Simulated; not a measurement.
# CoSi2/CaF2/CoSi2: conductance against the thickness of the layer, part 2 of 6

How fast does the current through CoSi2/CaF2/CoSi2 fall with each added layer? Both electrodes are CoSi2 fluorite(111); the barrier is CaF2 fluorite(111) (whole trilayers). In the first transport cell, after relaxation, the nearest pair of electrode and barrier is Si–F at 3.02 Å, along the normal, too long for a bond, at the lower face and Si–F at 3.02 Å, along the normal, too long for a bond, at the upper one. A gap without bonds adds to the barrier. All share a net of side 3.79 Å, which strains the lower electrode by +0.0 % and the barrier by -2.7 %, against typed lattice constants near PBE's. The first steps treat the bulk electrodes alone.

PBE DFT, plane waves, PAW files (the session's first sound run).

So far. Step 2 (The strained electrode): Little changed from the start: no atom moved by 0.005 Å and no cell edge by 0.1 %.

## (3) Relaxation

System of this step: CoSi2/CaF2/CoSi2. The cell holds 17 atoms: 6 Si, 2 Co, 6 F and 3 Ca. Cell: a = 3.790 Å, b = 3.790 Å, c = 33.754 Å, α = 90.0°, β = 90.0°, γ = 120.0°. Vacuum lies along c.

The starting distances are typed guesses, too rough for a quantity that is exponential in distance. A short slab in vacuum serves: only the barrier and the layers next to it are taken over, and later cells can add or drop layers in the barrier's middle. The dipole correction removes the field that unlike faces would set up across the vacuum.

input.yaml

```yaml
crystal:
  lattice:
    - [3.79, 0.0, 0.0]
    - [-1.895, 3.2822362803, 0.0]
    - [0.0, 0.0, 33.7539868031]
  atoms:
    - { symbol: Si, position: [0.33333333, 0.66666667, 0.2370090398] }
    - { symbol: Si, position: [0.0, 0.0, 0.2828502946] }
    - { symbol: Co, position: [0.33333333, 0.66666667, 0.3057709221] }
    - { symbol: Si, position: [0.66666667, 0.33333333, 0.3286915495] }
    - { symbol: F, position: [0.66666667, 0.33333333, 0.3799447543] }
    - { symbol: Ca, position: [0.0, 0.0, 0.4039558035] }
    - { symbol: F, position: [0.33333333, 0.66666667, 0.4279668526] }
    - { symbol: F, position: [0.0, 0.0, 0.4759889509] }
    - { symbol: Ca, position: [0.33333333, 0.66666667, 0.5] }
    - { symbol: F, position: [0.66666667, 0.33333333, 0.5240110491] }
    - { symbol: F, position: [0.33333333, 0.66666667, 0.5720331474] }
    - { symbol: Ca, position: [0.66666667, 0.33333333, 0.5960441965] }
    - { symbol: F, position: [0.0, 0.0, 0.6200552457] }
    - { symbol: Si, position: [0.0, 0.0, 0.6713084505] }
    - { symbol: Co, position: [0.33333333, 0.66666667, 0.6942290779] }
    - { symbol: Si, position: [0.66666667, 0.33333333, 0.7171497054] }
    - { symbol: Si, position: [0.33333333, 0.66666667, 0.7629909602] }
kpoints:
  mp_grid: { grid: [8, 8, 1] }
scf:
  occupations: { method: fermi_dirac, width: 0.1 }
  max_iter: 150
hamiltonian:
  xc: pbe
efield:
  axis: 3
  dipole_correction: true
relax:
  f_tol: 0.04
  max_steps: 60
output:
  forces: true
```

Launch:

```
> dft run input.yaml --threads 8 --pin off --max-ram 24576MiB --backend cpu --events-out ev --progress --plain --runs-dir out
```

Numbers of over 12 decimals in the logs are rounded to 6 here.

Output:

```text
[...]
Crystal: 17 atoms, lattice volume = 419.889 Å³
Basis set: ecut = 420 eV, 8225 PW (Γ), exchange–correlation on 54×54×480 points (8 copies of the dense FFT grid, shifted against one another)
Bands: 82, of which v1, the nominal top of the filled ones, is band 65 counted from 1 (64 counted from 0)
Symmetry: 6 space group operations
k-points: 10 of 64 (time reversal used)
[...]
SCF iter   1: F=—  HF=-24382.857500 eV  |F-HF|=—  |Δ(HF+E_count)|=         —  Δρ=4.79e-3  dr2=1.85e-1  ethr=1.77e-3  p=0.000 e·Å  D=4.09e-14 V/Å  ΔV_dip=-0.00 eV  dr2_dipole=6.83e-7  V_vac-E_F(+/−)=5.19/5.19 eV  ⟨swp⟩=15.6  Hψ=5752  notcnv=0  defer=5
efield: sawtooth ramp at fractional position 0.9500 (placed from the atoms, in the widest stretch of the axis that holds none; the zero of the levels goes with the place), width 0.1000; the density the first Hamiltonian is built on has a dipole p = 0.000 e·Å; the dipole correction subtracts the counter field D = 4.09e-14 V/Å, which shifts the + side's vacuum level by -0.00 eV against the − side's; the planar-averaged density in the ramp window peaks in size at 4.8e-5 e/Å³
[...]
SCF iter   2: F=—  HF=-24382.877690 eV  |F-HF|=—  |Δ(HF+E_count)|=   2.02e-2  Δρ=5.65e-3  dr2=2.01e-1  ethr=1.42e-4  p=-0.000 e·Å  D=-2.00e-5 V/Å  ΔV_dip=0.00 eV  dr2_dipole=4.04e-7  V_vac-E_F(+/−)=5.43/5.43 eV  ⟨swp⟩=4.9  Hψ=2031  notcnv=0  defer=21
[...]
SCF iter   7: F=-24382.817833 eV  HF=-24382.817837 eV  |F-HF|=3.79e-6  |Δ(HF+E_count)|=   5.94e-8  Δρ=5.09e-5  dr2=7.74e-6  ethr=3.08e-8  p=0.000 e·Å  D=1.16e-7 V/Å  ΔV_dip=-0.00 eV  dr2_dipole=6.93e-12  V_vac-E_F(+/−)=5.40/5.40 eV  ⟨swp⟩=4.5  Hψ=2565  notcnv=0
SCF 1 converged in 7 iterations: F = -24382.817833 eV  dr2 = 7.74e-6
[...]
relax step   1: F+E_penalty+E_count = -24382.81783330 eV  Δ(F+E_penalty+E_count) = +0.000e0 eV  max|allowed force component| = 3.023e0 eV/Å  Δτ_max = 0.0000 Å  (7 SCF iters, dr2 threshold 4.00e-5 eV, accepted)
[...]
SCF iter   1: F=—  HF=-24383.180269 eV  |F-HF|=—  |Δ(HF+E_count)|=         —  Δρ=3.32e-3  dr2=4.27e-1  ethr=2.51e-4  p=0.000 e·Å  D=1.16e-7 V/Å  ΔV_dip=-0.00 eV  dr2_dipole=6.27e-12  V_vac-E_F(+/−)=5.48/5.48 eV  ⟨swp⟩=1.7  Hψ=3022  notcnv=0  defer=12
efield: sawtooth ramp at fractional position 0.9500 (handed on by an earlier solve), width 0.1000; the density the first Hamiltonian is built on has a dipole p = 0.000 e·Å; the dipole correction subtracts the counter field D = 1.16e-7 V/Å, which shifts the + side's vacuum level by -0.00 eV against the − side's; the planar-averaged density in the ramp window peaks in size at 2.0e-6 e/Å³
eigensolver tolerance schedule calibrated: the retry pair's looser diagonalisation under-reported the residual by θ = 0.23 (0.22/decade); ethr = c·dr2/N_el runs at the constant in force after the calibration composes with the one it found (an armed cap, an earlier calibration), c = 2.2e-2
[...]
SCF iter   2: F=—  HF=-24383.151473 eV  |F-HF|=—  |Δ(HF+E_count)|=   2.88e-2  Δρ=5.20e-3  dr2=2.08e-1  ethr=7.08e-5  p=0.000 e·Å  D=1.10e-6 V/Å  ΔV_dip=-0.00 eV  dr2_dipole=9.70e-10  V_vac-E_F(+/−)=5.43/5.43 eV  ⟨swp⟩=5.4  Hψ=2608  notcnv=0  defer=19
[...]
SCF iter   6: F=-24383.117704 eV  HF=-24383.117707 eV  |F-HF|=2.91e-6  |Δ(HF+E_count)|=   2.06e-5  Δρ=7.60e-5  dr2=2.05e-5  ethr=1.66e-8  p=-0.000 e·Å  D=-6.32e-8 V/Å  ΔV_dip=0.00 eV  dr2_dipole=3.72e-13  V_vac-E_F(+/−)=5.41/5.41 eV  ⟨swp⟩=3.0  Hψ=3224  notcnv=0
SCF 2 converged in 6 iterations: F = -24383.117704 eV  dr2 = 2.05e-5
relax step   2: F+E_penalty+E_count = -24383.11770381 eV  Δ(F+E_penalty+E_count) = -2.999e-1 eV  max|allowed force component| = 2.060e0 eV/Å  Δτ_max = 0.0688 Å  (6 SCF iters, dr2 threshold 1.00e-4 eV, accepted)
[...]
SCF iter   7: F=-24383.590935 eV  HF=-24383.590935 eV  |F-HF|=4.33e-7  |Δ(HF+E_count)|=   8.00e-7  Δρ=5.15e-5  dr2=7.62e-6  ethr=5.61e-8  p=-0.000 e·Å  D=-1.02e-7 V/Å  ΔV_dip=0.00 eV  dr2_dipole=2.14e-10  V_vac-E_F(+/−)=5.38/5.38 eV  ⟨swp⟩=4.0  Hψ=2428  notcnv=0
SCF 3 converged in 7 iterations: F = -24383.590935 eV  dr2 = 7.62e-6
relax step   3: F+E_penalty+E_count = -24383.59093492 eV  Δ(F+E_penalty+E_count) = -4.732e-1 eV  max|allowed force component| = 8.878e-1 eV/Å  Δτ_max = 0.1361 Å  (7 SCF iters, dr2 threshold 1.00e-4 eV, accepted)
[... from here on, the SCF cycles and remarks between the steps are left out ...]
relax step   4: F+E_penalty+E_count = -24383.85672271 eV  Δ(F+E_penalty+E_count) = -2.658e-1 eV  max|allowed force component| = 3.916e-1 eV/Å  Δτ_max = 0.1909 Å  (7 SCF iters, dr2 threshold 1.00e-4 eV, accepted)
relax step   5: F+E_penalty+E_count = -24384.00204410 eV  Δ(F+E_penalty+E_count) = -1.453e-1 eV  max|allowed force component| = 1.184e-1 eV/Å  Δτ_max = 0.1937 Å  (7 SCF iters, dr2 threshold 2.85e-5 eV, accepted)
relax step   6: F+E_penalty+E_count = -24384.07983043 eV  Δ(F+E_penalty+E_count) = -7.779e-2 eV  max|allowed force component| = 1.007e-1 eV/Å  Δτ_max = 0.1946 Å  (10 SCF iters, accepted)
relax step   7: F+E_penalty+E_count = -24384.13110644 eV  Δ(F+E_penalty+E_count) = -5.128e-2 eV  max|allowed force component| = 5.946e-2 eV/Å  Δτ_max = 0.1922 Å  (10 SCF iters, accepted)
relax step   8: F+E_penalty+E_count = -24384.16057697 eV  Δ(F+E_penalty+E_count) = -2.947e-2 eV  max|allowed force component| = 3.203e-2 eV/Å  Δτ_max = 0.1933 Å  (10 SCF iters, accepted)
relax step   9: F+E_penalty+E_count = -24384.17186111 eV  Δ(F+E_penalty+E_count) = -1.128e-2 eV  max|allowed force component| = 1.746e-2 eV/Å  Δτ_max = 0.1884 Å  (10 SCF iters, accepted)
relax step  10: F+E_penalty+E_count = -24384.17289294 eV  Δ(F+E_penalty+E_count) = -1.032e-3 eV  max|allowed force component| = 2.847e-2 eV/Å  Δτ_max = 0.0702 Å  (8 SCF iters, accepted)
relax step  11: F+E_penalty+E_count = -24384.17280487 eV  Δ(F+E_penalty+E_count) = +8.808e-5 eV  max|allowed force component| = 5.136e-2 eV/Å  Δτ_max = 0.0453 Å  (8 SCF iters, rejected (line search))
SCF iter   1: F=—  HF=-24384.175170 eV  |F-HF|=—  |Δ(HF+E_count)|=         —  Δρ=1.76e-3  dr2=2.51e-2  ethr=1.85e-4  p=-0.000 e·Å  D=-1.48e-8 V/Å  ΔV_dip=0.00 eV  dr2_dipole=5.78e-11  V_vac-E_F(+/−)=5.19/5.19 eV  ⟨swp⟩=3.0  Hψ=1605  notcnv=0  defer=53
[...]
SCF iter   7: F=-24384.173160 eV  HF=-24384.173159 eV  |F-HF|=3.08e-7  |Δ(HF+E_count)|=   2.83e-7  Δρ=5.95e-6  dr2=8.19e-8  ethr=7.69e-11  p=-0.000 e·Å  D=-3.40e-8 V/Å  ΔV_dip=0.00 eV  dr2_dipole=2.93e-13  V_vac-E_F(+/−)=5.18/5.18 eV  ⟨swp⟩=4.1  Hψ=3582  notcnv=0
[...]
SCF 12 converged in 7 iterations: F = -24384.173160 eV  dr2 = 8.19e-8
relax step  12: F+E_penalty+E_count = -24384.17315981 eV  Δ(F+E_penalty+E_count) = -2.669e-4 eV  max|allowed force component| = 6.043e-4 eV/Å  Δτ_max = 0.0223 Å  (7 SCF iters, accepted)
SCF converged after 7 iterations
Free energy (F): -24384.173160 eV
[...]
Internal energy: -24384.056785 eV  (E = F + TS)
E sigma→0 (E₀):  -24384.114972 eV
Entropy (-TS):   -0.116375 eV (-6.846 meV/atom)
Fermi energy:    2.918313 eV
Dipole field:    D = 0.000000 V/Å  (p = 0.000001 e·Å, saw-weighted, corrected)
Work function:   Φ+ = 5.1842 eV   Φ− = 5.1843 eV
Levels:          The Fermi level and band energies are counted from a zero that moves with the ramp; work functions are not
Vacuum region:   at the solve's end the planar-averaged density reaches 2.22e-5 e/Å³ inside the ramp window [0.9204, 0.0796] (bound 1e-5 e/Å³); by the running means of the window's planes the mean density over a ramp is at most 1.70e-5 e/Å³, which is held to the bound (the quickstart, § The vacuum guard, A window that rings)
[...]
--- Forces (eV/Å), atoms counted from 1 ---
  atom   1  Si     0.00000000     0.00000000    -0.00047692
  atom   2  Si     0.00000000    -0.00000000    -0.00025338
  atom   3  Co     0.00000000    -0.00000000     0.00010774
  atom   4  Si    -0.00000000    -0.00000000    -0.00002460
  atom   5  F      0.00000000    -0.00000000    -0.00060412
  atom   6  Ca     0.00000000     0.00000000     0.00030761
  atom   7  F      0.00000000     0.00000000     0.00040611
  atom   8  F     -0.00000000    -0.00000000    -0.00012597
  atom   9  Ca    -0.00000000    -0.00000000    -0.00001729
  atom  10  F      0.00000000     0.00000000     0.00014086
  atom  11  F      0.00000000    -0.00000000    -0.00041023
  atom  12  Ca     0.00000000    -0.00000000    -0.00029431
  atom  13  F      0.00000000     0.00000000     0.00059757
  atom  14  Si    -0.00000000     0.00000000     0.00002460
  atom  15  Co     0.00000000     0.00000000    -0.00010874
  atom  16  Si     0.00000000     0.00000000     0.00025247
  atom  17  Si     0.00000000    -0.00000000     0.00048113
  max |Σ_I F_I| component: 2.53e-6 eV/Å
--- Relaxed structure (12 steps of the walk, 11 accepted, 0 SCFs on fresh bases) ---
  F+E_penalty+E_count = -24384.17315981 eV   max|allowed force component| = 6.043e-4 eV/Å
  atoms:
    - { symbol: Si, position: [0.333333, 0.666667, 0.201425] }
    - { symbol: Si, position: [5.3475107952444886e-18, 2.3756468935979124e-17, 0.242312] }
    - { symbol: Co, position: [0.333333, 0.666667, 0.268571] }
    - { symbol: Si, position: [0.666667, 0.333333, 0.288451] }
    - { symbol: F, position: [0.666667, 0.333333, 0.377982] }
    - { symbol: Ca, position: [1.2911737719944184e-17, 3.8884922785378516e-17, 0.403169] }
    - { symbol: F, position: [0.333333, 0.666667, 0.428105] }
    - { symbol: F, position: [1.288906664115644e-17, 3.883958062780303e-17, 0.475083] }
    - { symbol: Ca, position: [0.333333, 0.666667, 0.500000] }
    - { symbol: F, position: [0.666667, 0.333333, 0.524917] }
    - { symbol: F, position: [0.333333, 0.666667, 0.571895] }
    - { symbol: Ca, position: [0.666667, 0.333333, 0.596831] }
    - { symbol: F, position: [1.3434961046254987e-17, 3.993136943800012e-17, 0.622018] }
    - { symbol: Si, position: [2.071886031785574e-17, 5.449916798120162e-17, 0.711549] }
    - { symbol: Co, position: [0.333333, 0.666667, 0.731429] }
    - { symbol: Si, position: [0.666667, 0.333333, 0.757688] }
    - { symbol: Si, position: [0.333333, 0.666667, 0.798575] }
```

Run time: 59 s. Hardware: 8 threads of Arm Neoverse V1, shared host; peak memory 1.6 GiB; 7.3 min of CPU time.

Relaxation path:

```tsv
step	energy less that of the first step (eV)	largest force component (eV/Å)
1	0.0000	3.0226
2	-0.2999	2.0604
3	-0.7731	0.8878
4	-1.0389	0.3916
5	-1.1842	0.1184
6	-1.2620	0.1007
7	-1.3133	0.0595
8	-1.3427	0.0320
9	-1.3540	0.0175
10	-1.3551	0.0285
11	-1.3550	0.0514
12	-1.3553	0.0006
```

Relaxation step 11 was tried and not accepted.

Forces are held to the 6 operations that the run works with; a distortion that breaks them can't arise in this run.

The atoms that moved most (Å):

```tsv
atom	dx	dy	dz	length
Si16	0.000	0.000	1.368	1.368
Si2	0.000	0.000	-1.368	1.368
Si14	0.000	0.000	1.358	1.358
Si4	0.000	0.000	-1.358	1.358
Co15	0.000	0.000	1.256	1.256
Co3	0.000	0.000	-1.256	1.256
Si17	0.000	0.000	1.201	1.201
Si1	0.000	0.000	-1.201	1.201
```

This step gave:

- free energy: -24384.1732 eV
- Fermi energy: 2.918 eV

The largest force component on a free atom ends at 6.0e-4 eV/Å. At one or more of this run's solves the program warned of density in the dipole ramp over its bound, where dipole, forces and levels can be off.

(Continued in part 3 of 6.)

[Logs are printed without paths, hosts, clocks, repeated set-up lines and the standing remarks that a program may print on its own settings, such as how far it seeks lower states.]

[Hosts, paths, dates, database ids (printed as entryN), source tags and the programs' standing remarks are cut or masked in the printed files.]
